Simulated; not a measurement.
# Σ5 (310) boundary in bcc W: structure and resistance, part 2 of 3

Aim: the relaxed structure and the specific resistance of the Σ5 (310) boundary in bcc W.

unnamed code; plane-wave DFT, PBE, PAW files; relaxation of a bicrystal slab with its lowest layers held; PAW set soft_1 (the session's first sound run).

So far. Step 2 (Relaxing the bicrystal): The largest force component on a free atom ends at 0.016 eV/Å, under the tolerance of 0.03, after 6 steps.

### 3. Transmission across the boundary

Bulk layers of each grain are laid under and over the relaxed boundary, and a lead is named in the middle of each, away from the free faces. The mesh across the current, 20×20, is finer than the density's, because channels open and close sharply across the zone. Energies from -0.1 to 0.1 eV in steps of 0.05 eV are too few for the program's thermal sum, so it prints no conductance; for a metal the transmission near the Fermi level serves, at a fraction of the cost.

This step: plane-wave DFT, PBE, PAW files; ballistic transport by layer matching (Landauer), zero bias; boundary relaxed in a short slab, bulk layers laid on; PAW set soft_1.

System of this step: Σ5 (310) boundary in bcc W. The cell holds 43 atoms: 43 W. Its edges and angles: a = 5.248 Å, b = 3.165 Å, c = 50.468 Å, α = 90.0°, β = 90.0°, γ = 72.5°. It derives from W. Regions: lower grain, 17 atoms (17 W); boundary, 12 atoms (12 W); upper grain, 14 atoms (14 W). Vacuum lies along c.

input.yaml

```yaml
crystal:
  lattice:
    - [5.2482270683, 0.0, 0.0]
    - [0.9542231033, 3.0175184024, 0.0]
    - [0.0, 0.0, 50.4678148151]
  atoms:
    - { symbol: W, position: [-9.2, -6.8999999999, 0.0792584346] }
    - { symbol: W, position: [-8.8, -6.5999999999, 0.0990888481] }
    - { symbol: W, position: [-8.4, -6.2999999999, 0.1189192615] }
    - { symbol: W, position: [-8.0, -5.9999999999, 0.138749675] }
    - { symbol: W, position: [-7.6, -5.6999999999, 0.1585800884] }
    - { symbol: W, position: [-7.2, -5.3999999999, 0.1784105019] }
    - { symbol: W, position: [-6.8, -5.0999999999, 0.1982409153] }
    - { symbol: W, position: [-6.4, -4.7999999999, 0.2180713288] }
    - { symbol: W, position: [-6.0, -4.4999999999, 0.2379017422] }
    - { symbol: W, position: [-5.6, -4.1999999999, 0.2577321557] }
    - { symbol: W, position: [-5.2, -3.9, 0.2775625691] }
    - { symbol: W, position: [-4.8, -3.6, 0.2973929826] }
    - { symbol: W, position: [-4.4, -3.3, 0.317223396] }
    - { symbol: W, position: [-4.0, -3.0, 0.3370538095] }
    - { symbol: W, position: [-3.6, -2.7, 0.356884223] }
    - { symbol: W, position: [-3.2, -2.4, 0.3767146364] }
    - { symbol: W, position: [-2.8, -2.1, 0.3965450499] }
    - { symbol: W, position: [0.6, 0.2, 0.4163754633] }
    - { symbol: W, position: [0.002534775, 0.4987326125, 0.4359890509] }
    - { symbol: W, position: [0.4027100329, 0.7986449836, 0.4560333013] }
    - { symbol: W, position: [0.8056998367, 0.0971500816, 0.4760931665] }
    - { symbol: W, position: [0.2012503137, 0.3993748431, 0.4966174635] }
    - { symbol: W, position: [0.6018423755, 0.6990788123, 0.5142818377] }
    - { symbol: W, position: [0.0093373294, -0.0046686647, 0.5397691948] }
    - { symbol: W, position: [0.6017364292, 0.6991317854, 0.5651298964] }
    - { symbol: W, position: [0.2012510029, 0.3993744986, 0.5826348193] }
    - { symbol: W, position: [0.8043066745, 0.0978466627, 0.6033673518] }
    - { symbol: W, position: [0.4002816381, 0.7998591809, 0.6235152938] }
    - { symbol: W, position: [0.0032551265, 0.4983724367, 0.643115777] }
    - { symbol: W, position: [-2.3967448735, -1.8016275632, 0.6629461905] }
    - { symbol: W, position: [-2.7967448735, -2.1016275632, 0.682776604] }
    - { symbol: W, position: [-3.1967448735, -2.4016275632, 0.7026070174] }
    - { symbol: W, position: [-3.5967448735, -2.7016275632, 0.7224374309] }
    - { symbol: W, position: [-3.9967448735, -3.0016275632, 0.7422678443] }
    - { symbol: W, position: [-4.3967448735, -3.3016275632, 0.7620982578] }
    - { symbol: W, position: [-4.7967448735, -3.6016275632, 0.7819286712] }
    - { symbol: W, position: [-5.1967448735, -3.9016275632, 0.8017590847] }
    - { symbol: W, position: [-5.5967448735, -4.2016275632, 0.8215894981] }
    - { symbol: W, position: [-5.9967448735, -4.5016275632, 0.8414199116] }
    - { symbol: W, position: [-6.3967448735, -4.8016275632, 0.861250325] }
    - { symbol: W, position: [-6.7967448735, -5.1016275632, 0.8810807385] }
    - { symbol: W, position: [-7.1967448735, -5.4016275632, 0.9009111519] }
    - { symbol: W, position: [-7.5967448735, -5.7016275632, 0.9207415654] }
kpoints:
  mp_grid: { grid: [8, 8, 1] }
hamiltonian:
  xc: pbe
  pseudopotentials: { kind: paw, paw: { folder: soft_1 } }
scf:
  occupations: { method: fermi_dirac, width: 0.1 }
output:
  transmission:
    leads: [[9, 10], [34, 35]]
    kmesh: [20, 20]
    e_range: [-0.1, 0.1]
    de: 0.05
  write_potential: true
  write_density: true
  volumetric_format: npy
  elf: true
```

The run is started by

```
$ dft run input.yaml --threads 8 --pin off --max-ram 15360MiB --backend cpu --events-out ev --progress --plain --runs-dir out
```

Numbers of over 12 decimals in the logs are rounded to 6 here.

Log:

```text
[...]
Crystal: 43 atoms, lattice volume = 799.240 Å³
Basis set: ecut = 420 eV, 15693 PW (Γ)
Bands: 362, of which v1, the nominal top of the filled ones, is band 301 counted from 1 (300 counted from 0)
Symmetry: 2 space group operations
[...]
k-points: 21 of 64 (time reversal used)
[...]
SCF iter   1: F=—  HF=-446598.543530 eV  |F-HF|=—  |Δ(HF+E_count)|=         —  Δρ=6.29e-2  dr2=5.02e2  ethr=3.10e-3  ⟨swp⟩=6.0  Hψ=30053  notcnv=0
[...]
SCF iter  12: F=-446584.708811 eV  HF=-446584.708811 eV  |F-HF|=2.85e-8  |Δ(HF+E_count)|=   1.31e-8  Δρ=1.34e-6  dr2=5.13e-8  ethr=1.66e-11  ⟨swp⟩=17.3  Hψ=26973  notcnv=0
SCF 1 converged in 12 iterations: F = -446584.708811 eV  dr2 = 5.13e-8
[...]
transmission: 411 of 4107 steps passed
transmission: 831 of 4107 steps passed
[...]
transmission: 4107 of 4107 steps passed
WARN: The output density's exchange-correlation potential varies sharply where the density is thin. Do not read a vacuum level from v_tot or v_xc, or from such a field of the output density. On a cell that repeats whose density bears no net charge and no dipole along the vacuum's axis use v_es (v_loc + v_h of the components); under efield.dipole_correction with no amplitude use v_es + v_field, which holds any externa [...]
SCF converged after 12 iterations
Free energy (F): -446584.708811 eV
[...]
Internal energy: -446583.885018 eV  (E = F + TS)
E sigma→0 (E₀):  -446584.296914 eV
Entropy (-TS):   -0.823792 eV (-19.158 meV/atom)
Fermi energy:    18.532362 eV
[...]
--- Band table (eV; the first three rows and the last of 21) ---
  k-point 0: bands = [... 297 lower, 18.3658, 18.4281, 18.5055, 18.5079, 18.5449, 18.5546, 18.6076, 18.6676, ... 57 higher]
  k-point 1: bands = [... 297 lower, 18.0233, 18.1225, 18.1764, 18.2572, 18.3347, 18.3901, 18.4993, 18.5377, ... 57 higher]
  k-point 2: bands = [... 297 lower, 17.5793, 17.8203, 17.8658, 17.9043, 18.3510, 18.5734, 18.6482, 18.6999, ... 57 higher]
  k-point 20: bands = [... 297 lower, 18.5458, 18.6492, 18.6885, 18.7143, 18.7440, 18.7867, 18.7917, 18.8355, ... 57 higher]
--- Transmission ---
  basis      : 141 plane waves across, 37 finite elements along
  points     : 111, standing for a mesh of 20 x 20
  energies   : 5 from -0.100000 to 0.100000 eV about the Fermi level, 0.050000 eV apart; the leads are filled to 0.000000 eV, and channels, transmission and decay are at 0.000000 eV
  crystal 0  : W2, at the sites [9, 10], period 2.0016 Å, over 18.01 Å; its Hamiltonian steps by up to 16.3 meV
    offset         : up to 0.0000 Å between an atom of the period and one for which it stands
    channels       : 1.905000e0 a spin
    conductance    : none, the energies end too early or step too widely for 300 K: set another output.transmission.e_range or a lower de, or, where they end at an eighth of basis.ecutwfc, a higher one
    slowest decay  : 0.0322 /Å at (0.0000, 0.3000)
[...]
channels       : 1.900000e0 a spin
[...]
slowest decay  : 0.0326 /Å at (0.0000, 0.3000)
  junction   : crystal 0 to crystal 1, 13.51 to 37.96 Å
    transmission   : 9.187331e-1 a spin
[...]
```

Run time: 15 min. Hardware: 8 threads of Arm Neoverse N1, shared host; peak memory 13 GiB.

In the SCF lines HF is the Harris–Foulkes energy and dr2 the Hartree energy of the density residual, in eV; the loop may stop once dr2 is under the threshold and the program's other checks hold. Hψ counts applications of the Hamiltonian.

Numbers from this step:

```
free energy                                    : -446584.7088 eV
energy at zero smearing                        : -446584.2969 eV
Fermi energy                                   : 18.53 eV
cell area                                      : 15.84 Å²
transmission per spin nearest the Fermi level  : 0.9187
open channels per spin nearest the Fermi level : 1.905
open channels per spin, upper lead             : 1.9
step of the lead's potential                   : 16.3 meV
step of the upper lead's potential             : 15.5 meV
```

Per spin. The transmission, zone mean by energy, zero at the Fermi level:

```tsv
energy (eV)	transmission, zone mean
-0.1000	0.895
-0.0500	0.914
0.0000	0.919
0.0500	0.970
0.1000	1.02
```

Per spin. Table of open channels, zone mean by energy, zero at the Fermi level:

```tsv
energy (eV)	lead	upper lead
-0.1000	1.82	1.82
-0.0500	1.87	1.87
0.0000	1.91	1.9
0.0500	2.04	2.04
0.1000	2.06	2.05
```

Transmission over k1 and k2. At 0.0000 eV from the Fermi level.

Ten even steps from '_' (0.00) to '@' (3.33):
```
....--::____::--....__::::::::::::::::__
__________________________::::::________
__::........::________....____....______
..::::::::::..________..::::::..________
..________......______..::::..______....
____..______....::--__::::::__--::....__
::::::::____::==++==--____--==++==::____
======::++++++++++--++**++--++++++++++::
**********####****@@%%%%@@****####******
##**##++++++++##@@@@**@@@@##++++++++##**
********####****@@%%%%@@****####********
==::++++++++++--++**++--++++++++++::====
::____::==++==--____--==++==::____::::::
____....::--__::::::__--::....______..__
......______..::::..______......________
..________..::::::..________..::::::::::
________....____....________::........::
__________::::::________________________
..__::::::::::::::::__....--::____::--..
..::==--::::::--==::..::==--::::::--==::
```
Columns: k1 (b1) from -0.5 to 0.45; rows upwards: k2 (b2) from -0.5 to 0.45.

Open channels over k1 and k2. At 0.0000 eV from the Fermi level.

Ten even steps from '_' (0.00) to '@' (6.00):
```
----++........++------++--........--++--
______......________..................__
__............______................____
................______..------..______..
..................__............__......
................----..........----......
............----------....----------....
++**++--********++++++**++++++********--
****@@%%**********%%%%%%%%**********%%@@
@@%%%%****%%%%%%%%@@**@@%%%%%%%%****%%%%
**@@%%**********%%%%%%%%**********%%@@**
++--********++++++**++++++********--++**
......----------....----------..........
........----..........----..............
........__............__................
....______..------..______..............
______................______............
____..................________......____
----++--........--++------++........++--
--++++----..----++++--++++----..----++++
```
Columns: k1 (b1) from -0.5 to 0.45; rows upwards: k2 (b2) from -0.5 to 0.45.

Valence density in the cb plane at fractional x = 0.200, with atoms of W within 0.2 Å of it. It is the smooth field of the valence electrons, not physical close to the nuclei.

Ten even steps from '0' (0.0 e/Å³) to '9' (5.6 e/Å³), each cell a mean:
```
99410000110000000001100001799610000000000000
98300000100000000000000001598410000000000000
32100000000012210000000000132100000000000000
00000000000037862000000000000000000000000000
00000010000159983000011000000000010000000000
00000000000038962000001000000000000000000000
22100000000012320000000000122100000000000000
97300000100000000000000001588410000000000000
```
Columns run along c (16.0 Å, from fractional 0.68 to 1.00 of the cell), rows up along b (3.2 Å). Atoms in or near the plane, at fractional coordinates: W at (0.78, 0.40), W at (0.88, 0.90).

ELF in the cb plane at fractional x = 0.200, with atoms of W within 0.2 Å of it. It is the smooth field of the valence electrons, not physical close to the nuclei.

Ten even steps from '0' (0.00) to '9' (0.66), each cell a mean:
```
27835644322576567423346645945944654443210000
89735654333553246533446644989945643333210000
66456555445545554555554554566456532222100000
23564334566379995466543346422475333211000000
56753234575396386366443236655774343211000000
23553334565389895466543346423575343211000000
55455555555546654555554554455456432222100000
89735654433553235533456644999845643333210000
```
Columns run along c (16.0 Å, from fractional 0.68 to 1.00 of the cell), rows up along b (3.2 Å). Atoms in or near the plane, at fractional coordinates: W at (0.78, 0.40), W at (0.88, 0.90).

Electrostatic potential energy in the cb plane at fractional x = 0.200, with atoms of W within 0.2 Å of it. With pseudopotentials it is smooth inside the atoms' cores, unlike the true potential.

Ten even steps from '0' (-27 eV) to '9' (23 eV), each cell a mean:
```
00168987667899999876688984000058999999999999
00278987678888888877788985100168999999999999
23688888888863347888888887523588888999999999
78888778898720004898876788877898777899999999
99987667898610003799865689999998767899999999
88888777898720004899876788888898777899999999
34688888888863247888888887533588888999999999
00278987678888788887788985100168999999999999
```
Columns run along c (16.0 Å, from fractional 0.68 to 1.00 of the cell; values clipped at the 3rd and 97th percentile), rows up along b (3.2 Å). Atoms in or near the plane, at fractional coordinates: W at (0.78, 0.40), W at (0.88, 0.90).

Over the solved energies the transmission per spin lies between 0.895 and 1.02, out of 1.94 channels of the lead on average (up to 2.06).

### 4. Specific resistance

This step: plane-wave DFT, PBE, PAW files; ballistic transport by layer matching (Landauer), zero bias; specific resistance of the boundary; PAW set soft_1.

This step gave:

```yaml
area_resistance: 1.110 fΩ m²
t_over_the_leads_mean_channel_count: 0.4872
```

Averaged over the energies near the Fermi level, 48.7 % of the channels pass, which makes 1.11 fΩ m².

By hand, with T and the leads' channels N averaged over the energies near the Fermi level: RA = A (h/2e²)(1/T − ½[1/N₁ + 1/N₂]) = 15.84×10⁻²⁰ m² × 12 906 Ω × (1/0.9440 − ½[1/1.939 + 1/1.936]) = 1.11 fΩ m².

(Continued in part 3 of 3.)

[Logs are printed without paths, hosts, clocks, repeated set-up lines and the standing remarks that a program may print on its own settings, such as how far it seeks lower states.]

[Hosts, paths, dates, database ids (printed as entryN), source tags and the programs' standing remarks are cut or masked in the printed files.]
